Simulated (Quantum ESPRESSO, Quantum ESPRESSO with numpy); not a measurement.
# Sr2SeS (invented, CuAu-ordered zincblende type): deformation potentials from strained cells, part 2 of 2

Aim: how do the band edges of Sr2SeS (invented, CuAu-ordered zincblende type) move and split under small strains? The cell was relaxed beforehand at this level; its volume lies 14.1 % under that of the starting entry.

Quantum ESPRESSO 7.5; DFT LDA, scalar-relativistic, plane waves, GBRV ultrasoft pseudopotentials.

So far. Step 2 (Ground state): At this level the gap is 2.60 eV on the k-mesh of the self-consistent run, which can miss the band edges. Step 3 (Curvature at the band edges): The refined gap is 2.596 eV, within a few meV of the value on the ground-state mesh.

## Step 9: Strained cell: along x, +1 %

Contents of bands.in:

```
 &control
  verbosity = 'high'
    calculation='bands',
    prefix='x',
    outdir='./tmp',
    pseudo_dir='./pseudo',
 /
 &system
  nbnd = 24
    ibrav=0,
    nat=4,
    ntyp=3,
    ecutwfc=40.0,
    ecutrho=240.0,
    occupations='fixed',
 /
 &electrons
  diago_full_acc = .true.
  diago_thr_init = 1.0d-9
    conv_thr=1.0d-10,
    mixing_beta=0.7,
    electron_maxstep=100,
 /
 ATOMIC_SPECIES
 S      32.0600  S.upf
 Se     78.9710  Se.upf
 Sr     87.6200  Sr.upf
CELL_PARAMETERS angstrom
     4.742957681    0.000000000    0.000000000
     0.000000000    4.695997704    0.000000000
     0.000000000    0.000000000    6.643879119
ATOMIC_POSITIONS crystal
 S      0.000000000   0.000000000  -0.001065196
 Se     0.500000000   0.500000000   0.498902934
 Sr     0.000000000   0.500000000   0.238954904
 Sr     0.500000000   0.000000000   0.763207359
K_POINTS crystal
 3
   0.000000000  0.000000000  0.000000000 1
   0.500000000  0.500000000  0.000000000 1
   0.000000000  0.000000000  0.000000000 1
```

Launch:

```
$ OMP_NUM_THREADS=1 mpirun -n 4 pw.x -nk 4 -in bands.in > bands.out
```

What it wrote:

```text
[banner, memory and clock lines left out]
Program PWSCF v.7.5

     Atomic positions and unit cell read from directory:
     ./tmp/x.save/

     Message from routine setup:
     using ibrav=0 with symmetry is DISCOURAGED, use correct ibrav instead

     Message from routine divide_et_impera:
     suboptimal parallelization: some nodes have no k-points

     G-vector sticks info

     bravais-lattice index     =            0
     lattice parameter (alat)  =       8.9629  a.u.
     unit-cell volume          =     998.6089 (a.u.)^3
     number of atoms/cell      =            4
[...]
k = 0.0000 0.0000 0.0000 (  4235 PWs)   bands (ev):

   -30.3729 -30.3629 -12.6538 -12.4930 -12.4908 -12.4387 -12.4333 -12.4307
    -7.5015  -6.9241   1.4405   2.2563   2.2858   2.3373   2.7868   2.8195
     5.3868   6.1841   7.7317   8.4010   8.4815   9.5828   9.5907   9.7919

          k = 0.5000 0.5050 0.0000 (  4248 PWs)   bands (ev):

[...]
k = 0.0000 0.0000 0.0000 (  4235 PWs)   bands (ev):

[...]
-7.5015  -6.9241   1.4405   2.2563   2.2858   2.3373   2.7868   2.8195
     5.3868   6.1841   7.7317   8.4010   8.4815   9.5828   9.5907   9.7919

     XML data file, pseudopotentials, collected wavefunctions
```

The job ended after 3.9 s (4 MPI ranks of Arm Neoverse V1, shared host; peak memory 0.13 GiB; 15 s of CPU time).

From the highest filled level of the list; bands 1 to 16 are filled. Levels at the listed points:

```csv
k1,k2,k3,band 14 (eV),band 15 (eV),band 16 (eV),band 17 (eV),band 18 (eV),band 19 (eV)
0,0,0,-0.4822,-0.0327,0,2.567,3.365,4.912
0.5,0.5,0,-0.0791,-0.0701,-0.0327,3.228,3.408,4.904
0,0,0,-0.4822,-0.0327,0,2.567,3.365,4.912
```

## Step 10: Ground state of the strained cell: along x, -1 %

The same strain reversed: the difference of the two runs gives the linear term.

The cell differs from the one that the last finished run ended in (a 4.743 → 4.649 Å).

Contents of relax.in:

```
 &control
    calculation='relax',
    prefix='x',
    outdir='./tmp',
    pseudo_dir='./pseudo',
    tprnfor=.true.,
    tstress=.true.,
    forc_conv_thr=1.5d-04,
    etot_conv_thr=1.0d-06,
    nstep=40,
 /
 &system
    ibrav=0,
    nat=4,
    ntyp=3,
    ecutwfc=40.0,
    ecutrho=240.0,
    occupations='fixed',
    nbnd=18,
 /
 &electrons
    conv_thr=1.0d-10,
    mixing_beta=0.7,
    electron_maxstep=100,
 /
 &ions
 /
ATOMIC_SPECIES
 S      32.0600  S.upf
 Se     78.9710  Se.upf
 Sr     87.6200  Sr.upf
CELL_PARAMETERS angstrom
     4.649037727    0.000000000    0.000000000
     0.000000000    4.695997704    0.000000000
     0.000000000    0.000000000    6.643879119
ATOMIC_POSITIONS crystal
 S      0.000000000   0.000000000   0.000000000
 Se     0.500000000   0.500000000   0.500000000
 Sr     0.000000000   0.500000000   0.237916305
 Sr     0.500000000   0.000000000   0.762083695
K_POINTS automatic
 4 4 4 0 0 0
```

Launch:

```
$ OMP_NUM_THREADS=1 mpirun -n 4 pw.x -nk 4 -in relax.in > relax.out
```

What it wrote:

```text
[banner, memory and clock lines left out]
Program PWSCF v.7.5

     Message from routine setup:
     using ibrav=0 with symmetry is DISCOURAGED, use correct ibrav instead

     G-vector sticks info

     bravais-lattice index     =            0
     lattice parameter (alat)  =       8.7854  a.u.
     unit-cell volume          =     978.8345 (a.u.)^3
     number of atoms/cell      =            4
     number of atomic types    =            3
     number of electrons       =        32.00
[...]
bfgs converged in   6 scf cycles and   5 bfgs steps
     (criteria: energy <  1.0E-06 Ry, force <  1.5E-04 Ry/Bohr)

     End of BFGS Geometry Optimization

     Final energy             =    -208.2287125931 Ry

     File ./tmp/x.bfgs deleted, as requested
Begin final coordinates

ATOMIC_POSITIONS (crystal)
[...]
Sr               0.0000000000        0.5000000000        0.2368824374
Sr               0.5000000000        0.0000000000        0.7609128797
End final coordinates

     XML data file, charge density, pseudopotentials, collected wavefunctions
[key lines of the parts left out:]
!    total energy              =    -208.22871259 Ry
convergence has been achieved in   4 iterations
```

Wall time 81 s (4 MPI ranks); peak memory 0.14 GiB; 5.4 min of CPU time.

The steps of the relaxation:

```csv
step,energy less that of the first step (eV),largest force (eV/Å)
1,0.0000,0.0713
2,-0.0004,0.0579
3,-0.0007,0.0431
4,-0.0009,0.0210
5,-0.0010,0.0008
6,-0.0010,0.0007
```

The relaxed structure:

```cif
data_structure
_symmetry_space_group_name_H-M 'P 1'
_symmetry_Int_Tables_number 1
_cell_length_a 4.6490
_cell_length_b 4.6960
_cell_length_c 6.6439
_cell_angle_alpha 90.000
_cell_angle_beta 90.000
_cell_angle_gamma 90.000
_cell_volume 145.05
loop_
_atom_site_label
_atom_site_type_symbol
_atom_site_fract_x
_atom_site_fract_y
_atom_site_fract_z
_atom_site_occupancy
S1 S 0.00000 0.00000 0.00109 1
Se2 Se 0.50000 0.50000 0.50111 1
Sr3 Sr 0.00000 0.50000 0.23688 1
Sr4 Sr 0.50000 0.00000 0.76091 1
```

The relaxation ends 0.3 meV an atom lower, with a largest force of 6.5e-4 eV/Å.

## Step 11: Strained cell: along x, -1 %

Edit bands.in of step 9 so:

```diff
@@ -28,3 +28,3 @@
 CELL_PARAMETERS angstrom
-     4.742957681    0.000000000    0.000000000
+     4.649037727    0.000000000    0.000000000
      0.000000000    4.695997704    0.000000000
@@ -32,6 +32,6 @@
 ATOMIC_POSITIONS crystal
- S      0.000000000   0.000000000  -0.001065196
- Se     0.500000000   0.500000000   0.498902934
- Sr     0.000000000   0.500000000   0.238954904
- Sr     0.500000000   0.000000000   0.763207359
+ S      0.000000000   0.000000000   0.001094421
+ Se     0.500000000   0.500000000   0.501110262
+ Sr     0.000000000   0.500000000   0.236882437
+ Sr     0.500000000   0.000000000   0.760912880
 K_POINTS crystal
```

Launch:

```
$ OMP_NUM_THREADS=1 mpirun -n 4 pw.x -nk 4 -in bands.in > bands.out
```

What it wrote:

```text
[banner, memory and clock lines left out]
Program PWSCF v.7.5

     Atomic positions and unit cell read from directory:
     ./tmp/x.save/

     Message from routine setup:
     using ibrav=0 with symmetry is DISCOURAGED, use correct ibrav instead

     Message from routine divide_et_impera:
     suboptimal parallelization: some nodes have no k-points

     G-vector sticks info

     bravais-lattice index     =            0
     lattice parameter (alat)  =       8.7854  a.u.
     unit-cell volume          =     978.8345 (a.u.)^3
     number of atoms/cell      =            4
[...]
k = 0.0000 0.0000 0.0000 (  4185 PWs)   bands (ev):

   -30.1579 -30.1474 -12.4683 -12.2881 -12.2866 -12.2302 -12.2266 -12.2241
    -7.3782  -6.7738   1.5408   2.3825   2.4142   2.4557   2.9499   2.9840
     5.5735   6.3203   7.9110   8.6172   8.6194   9.7850   9.7940  10.0132

          k = 0.5000 0.4950 0.0000 (  4172 PWs)   bands (ev):

[...]
k = 0.0000 0.0000 0.0000 (  4185 PWs)   bands (ev):

[...]
-7.3782  -6.7738   1.5408   2.3825   2.4142   2.4557   2.9499   2.9840
     5.5735   6.3203   7.9110   8.6172   8.6194   9.7850   9.7940  10.0132

     XML data file, pseudopotentials, collected wavefunctions
```

Wall time 3.8 s (4 MPI ranks); peak memory 0.13 GiB; 15 s of CPU time.

From the highest filled level of the list; bands 1 to 16 are filled. Levels at the listed points:

```
 k1   k2  k3  band 14 (eV)  band 15 (eV)  band 16 (eV)  band 17 (eV)  band 18 (eV)  band 19 (eV)
  0    0   0       -0.5282        -0.034             0          2.59         3.336         4.927
0.5  0.5   0       -0.0946       -0.0849       -0.0509         3.218         3.395         4.921
  0    0   0       -0.5282        -0.034             0          2.59         3.336         4.927
```

## Step 12: Ground state of the strained cell: along z, +1 %

A stretch along z gives the potentials and stresses for that axis.

The cell differs from the one that the last finished run ended in (a 4.649 → 4.696 Å, c 6.644 → 6.710 Å).

Edit relax.in of step 10 so:

```diff
@@ -32,5 +32,5 @@
 CELL_PARAMETERS angstrom
-     4.649037727    0.000000000    0.000000000
+     4.695997704    0.000000000    0.000000000
      0.000000000    4.695997704    0.000000000
-     0.000000000    0.000000000    6.643879119
+     0.000000000    0.000000000    6.710317910
 ATOMIC_POSITIONS crystal
```

Launch:

```
$ OMP_NUM_THREADS=1 mpirun -n 4 pw.x -nk 4 -in relax.in > relax.out
```

What it wrote:

```text
[banner, memory and clock lines left out]
Program PWSCF v.7.5

     Message from routine setup:
     using ibrav=0 with symmetry is DISCOURAGED, use correct ibrav instead

     G-vector sticks info

     bravais-lattice index     =            0
     lattice parameter (alat)  =       8.8741  a.u.
     unit-cell volume          =     998.6089 (a.u.)^3
     number of atoms/cell      =            4
     number of atomic types    =            3
     number of electrons       =        32.00
[...]
bfgs converged in   5 scf cycles and   4 bfgs steps
     (criteria: energy <  1.0E-06 Ry, force <  1.5E-04 Ry/Bohr)

     End of BFGS Geometry Optimization

     Final energy             =    -208.2287598371 Ry

     File ./tmp/x.bfgs deleted, as requested
Begin final coordinates

ATOMIC_POSITIONS (crystal)
[...]
Sr               0.0000000000        0.5000000000        0.2381272897
Sr               0.5000000000        0.0000000000        0.7618727103
End final coordinates

     XML data file, charge density, pseudopotentials, collected wavefunctions
[key lines of the parts left out:]
!    total energy              =    -208.22875984 Ry
convergence has been achieved in   6 iterations
```

It took 49 s on 4 MPI ranks; peak memory 0.13 GiB.

## Step 13: Strained cell: along z, +1 %

Edit bands.in of step 11 so:

```diff
@@ -28,10 +28,10 @@
 CELL_PARAMETERS angstrom
-     4.649037727    0.000000000    0.000000000
+     4.695997704    0.000000000    0.000000000
      0.000000000    4.695997704    0.000000000
-     0.000000000    0.000000000    6.643879119
+     0.000000000    0.000000000    6.710317910
 ATOMIC_POSITIONS crystal
- S      0.000000000   0.000000000   0.001094421
- Se     0.500000000   0.500000000   0.501110262
- Sr     0.000000000   0.500000000   0.236882437
- Sr     0.500000000   0.000000000   0.760912880
+ S      0.000000000   0.000000000   0.000000000
+ Se     0.500000000   0.500000000   0.500000000
+ Sr     0.000000000   0.500000000   0.238127290
+ Sr     0.500000000   0.000000000   0.761872710
 K_POINTS crystal
```

Launch:

```
$ OMP_NUM_THREADS=1 mpirun -n 4 pw.x -nk 4 -in bands.in > bands.out
```

What it wrote:

```text
[banner, memory and clock lines left out]
Program PWSCF v.7.5

     Atomic positions and unit cell read from directory:
     ./tmp/x.save/

     Message from routine setup:
     using ibrav=0 with symmetry is DISCOURAGED, use correct ibrav instead

     Message from routine divide_et_impera:
     suboptimal parallelization: some nodes have no k-points

     G-vector sticks info

     bravais-lattice index     =            0
     lattice parameter (alat)  =       8.8741  a.u.
     unit-cell volume          =     998.6089 (a.u.)^3
     number of atoms/cell      =            4
[...]
k = 0.0000 0.0000 0.0000 (  4233 PWs)   bands (ev):

   -30.3717 -30.3640 -12.6540 -12.4905 -12.4905 -12.4371 -12.4327 -12.4327
    -7.4997  -6.9216   1.4251   2.2734   2.2734   2.3284   2.8224   2.8224
     5.3856   6.1659   7.7286   8.4223   8.4587   9.5807   9.5807   9.7974

          k = 0.5000 0.5000 0.0000 (  4248 PWs)   bands (ev):

[...]
k = 0.0000 0.0000 0.0000 (  4233 PWs)   bands (ev):

[...]
-7.4997  -6.9216   1.4251   2.2734   2.2734   2.3284   2.8224   2.8224
     5.3856   6.1659   7.7286   8.4223   8.4587   9.5807   9.5807   9.7974

     XML data file, pseudopotentials, collected wavefunctions
```

Wall time 3.1 s (4 MPI ranks); peak memory 0.13 GiB; 12 s of CPU time.

From the highest filled level of the list; bands 1 to 16 are filled. Levels at the listed points:

```
 k1   k2  k3  band 14 (eV)  band 15 (eV)  band 16 (eV)  band 17 (eV)  band 18 (eV)  band 19 (eV)
  0    0   0       -0.4939             0             0         2.563         3.344         4.906
0.5  0.5   0       -0.0807       -0.0807       -0.0457         3.235         3.415         4.906
  0    0   0       -0.4939             0             0         2.563         3.344         4.906
```

## Step 14: Ground state of the strained cell: along z, -1 %

The opposite sign, so that central differences cancel the even orders.

The cell differs from the one that the last finished run ended in (c 6.710 → 6.577 Å).

Edit relax.in of step 12 so:

```diff
@@ -34,3 +34,3 @@
      0.000000000    4.695997704    0.000000000
-     0.000000000    0.000000000    6.710317910
+     0.000000000    0.000000000    6.577440328
 ATOMIC_POSITIONS crystal
```

Launch:

```
$ OMP_NUM_THREADS=1 mpirun -n 4 pw.x -nk 4 -in relax.in > relax.out
```

What it wrote:

```text
[banner, memory and clock lines left out]
Program PWSCF v.7.5

     Message from routine setup:
     using ibrav=0 with symmetry is DISCOURAGED, use correct ibrav instead

     G-vector sticks info

     bravais-lattice index     =            0
     lattice parameter (alat)  =       8.8741  a.u.
     unit-cell volume          =     978.8345 (a.u.)^3
     number of atoms/cell      =            4
     number of atomic types    =            3
     number of electrons       =        32.00
[...]
bfgs converged in   5 scf cycles and   4 bfgs steps
     (criteria: energy <  1.0E-06 Ry, force <  1.5E-04 Ry/Bohr)

     End of BFGS Geometry Optimization

     Final energy             =    -208.2287500060 Ry

     File ./tmp/x.bfgs deleted, as requested
Begin final coordinates

ATOMIC_POSITIONS (crystal)
[...]
Sr               0.0000000000        0.5000000000        0.2377173270
Sr               0.5000000000        0.0000000000        0.7622826730
End final coordinates

     XML data file, charge density, pseudopotentials, collected wavefunctions
[key lines of the parts left out:]
!    total energy              =    -208.22875001 Ry
convergence has been achieved in   6 iterations
```

It took 45 s on 4 MPI ranks; peak memory 0.13 GiB; 3 min of CPU time.

## Step 15: Strained cell: along z, -1 %

Edit bands.in of step 13 so:

```diff
@@ -30,3 +30,3 @@
      0.000000000    4.695997704    0.000000000
-     0.000000000    0.000000000    6.710317910
+     0.000000000    0.000000000    6.577440328
 ATOMIC_POSITIONS crystal
@@ -34,4 +34,4 @@
  Se     0.500000000   0.500000000   0.500000000
- Sr     0.000000000   0.500000000   0.238127290
- Sr     0.500000000   0.000000000   0.761872710
+ Sr     0.000000000   0.500000000   0.237717327
+ Sr     0.500000000   0.000000000   0.762282673
 K_POINTS crystal
```

Launch:

```
$ OMP_NUM_THREADS=1 mpirun -n 4 pw.x -nk 4 -in bands.in > bands.out
```

What it wrote:

```text
[banner, memory and clock lines left out]
Program PWSCF v.7.5

     Atomic positions and unit cell read from directory:
     ./tmp/x.save/

     Message from routine setup:
     using ibrav=0 with symmetry is DISCOURAGED, use correct ibrav instead

     Message from routine divide_et_impera:
     suboptimal parallelization: some nodes have no k-points

     G-vector sticks info

     bravais-lattice index     =            0
     lattice parameter (alat)  =       8.8741  a.u.
     unit-cell volume          =     978.8345 (a.u.)^3
     number of atoms/cell      =            4
[...]
k = 0.0000 0.0000 0.0000 (  4169 PWs)   bands (ev):

   -30.1570 -30.1480 -12.4675 -12.2886 -12.2886 -12.2314 -12.2248 -12.2248
    -7.3802  -6.7770   1.5556   2.3956   2.3956   2.4643   2.9470   2.9470
     5.5752   6.3401   7.9144   8.5565   8.6816   9.7950   9.7950  10.0074

          k = 0.5000 0.5000 0.0000 (  4168 PWs)   bands (ev):

[...]
k = 0.0000 0.0000 0.0000 (  4169 PWs)   bands (ev):

[...]
-7.3802  -6.7770   1.5556   2.3956   2.3956   2.4643   2.9470   2.9470
     5.5752   6.3401   7.9144   8.5565   8.6816   9.7950   9.7950  10.0074

     XML data file, pseudopotentials, collected wavefunctions
```

Run time: 3.2 s. Hardware: 4 MPI ranks; peak memory 0.13 GiB.

From the highest filled level of the list; bands 1 to 16 are filled. Levels at the listed points:

```csv
k1,k2,k3,band 14 (eV),band 15 (eV),band 16 (eV),band 17 (eV),band 18 (eV),band 19 (eV)
0,0,0,-0.4827,0,0,2.628,3.393,4.967
0.5,0.5,0,-0.0491,-0.0491,-0.0037,3.244,3.421,4.961
0,0,0,-0.4827,0,0,2.628,3.393,4.967
```

## Step 16: Deformation potentials

Levels of different cells share no zero. Differences between bands need none; single edges are taken against the potential at the nuclei and a deep semicore band.

This step: DFT LDA, scalar-relativistic, plane waves, GBRV ultrasoft pseudopotentials (Quantum ESPRESSO with numpy post-processing).

This step gave:

```
modulus for uniform scaling (Voigt)     : 35.1 GPa
conduction volume potential             : 1.366 eV, from the deepest semicore band
valence volume potential                : 3.258 eV, from the deepest semicore band
longitudinal constants                  : 43.6, 43.6, 36.6 GPa, along x, y and z of the run's Cartesian frame, ions relaxed
effective acoustic potentials           : 1.37, 3.88 eV, electrons and holes, as the scattering model takes them: the volume part, with a shear part where a uniaxial potential or b and d were obtained; below cubic symmetry the r.m.s. over the strain directions that were run, each counted once
bulk modulus                            : 35.1 GPa
volume deformation potential of the gap : -1.892 eV, dE_gap/dlnV
pressure coefficient of the gap         : 54.9 meV/GPa
```

Central differences at +-0.01; hydro per unit volume strain; mean over a degenerate set; potential at the nuclei: smooth potential under a Gaussian of 0.2 Å, mean over atoms; neither reference gives absolute potentials. Deformation, by row:

| strain | band | point | kx (Å⁻¹) | ky (Å⁻¹) | kz (Å⁻¹) | dE/d(strain), from the electrostatic potential at the nuclei (eV) | the same from the deepest semicore band (eV) | lowest branch less the mean (eV) | highest branch less the mean (eV) |
| --- | --- | --- | --- | --- | --- | --- | --- | --- | --- |
| hydro | conduction | Γ | 0 | 0 | 0 | 0.291 | 1.366 | - | - |
| hydro | conduction | M | -0.669 | -0.669 | 0 | 2.313 | 3.388 | - | - |
| hydro | valence | Γ | 0 | 0 | 0 | 2.183 | 3.258 | 0 | 0 |
| xx | conduction | Γ | 0 | 0 | 0 | 0.362 | 1.446 | - | - |
| xx | conduction | M | -0.669 | -0.669 | 0 | 1.984 | 3.068 | - | - |
| xx | valence | Γ | 0 | 0 | 0 | 1.509 | 2.593 | -1.669 | 1.669 |
| zz | conduction | Γ | 0 | 0 | 0 | 0.21 | 1.285 | - | - |
| zz | conduction | M | -0.669 | -0.669 | 0 | 3.047 | 4.121 | - | - |
| zz | valence | Γ | 0 | 0 | 0 | 3.458 | 4.533 | 0 | 0 |

One per cent more volume, by uniform scaling, moves the gap of 2.60 eV by -19 meV.

## Step 17: Outcome

| Item | Value |
| --- | --- |
| modulus for uniform scaling (Voigt) | 35.1 GPa |
| conduction volume potential | 1.366 eV, from the deepest semicore band |
| valence volume potential | 3.258 eV, from the deepest semicore band |
| longitudinal constants | 43.6, 43.6, 36.6 GPa, along x, y and z of the run's Cartesian frame, ions relaxed |
| effective acoustic potentials | 1.37, 3.88 eV, electrons and holes, as the scattering model takes them: the volume part, with a shear part where a uniaxial potential or b and d were obtained; below cubic symmetry the r.m.s. over the strain directions that were run, each counted once |
| bulk modulus | 35.1 GPa |
| volume deformation potential of the gap | -1.892 eV, dE_gap/dlnV |
| pressure coefficient of the gap | 54.9 meV/GPa |

In words: The gap changes by -1.89 eV per unit of uniform volume strain, and by 55 meV per GPa of hydrostatic pressure. Uniform shrinking of the cell opens the gap. Differences between bands need no reference. Shifts of a single edge depend on the reference, and neither one used here is absolute. Spin–orbit coupling is left out, which can shift and split bands of the heavier elements. The structure was built on a prototype and is not known to exist; its stability against other structures was not tested.

[Launcher and loader lines and one remark on files are left out of these logs.]

[Logs are printed without paths, hosts, clocks, repeated set-up lines and the standing remarks that a program may print on its own settings, such as how far it seeks lower states.]

[Hosts, paths, dates, database ids (printed as entryN), source tags and the programs' standing remarks are cut or masked in the printed files.]
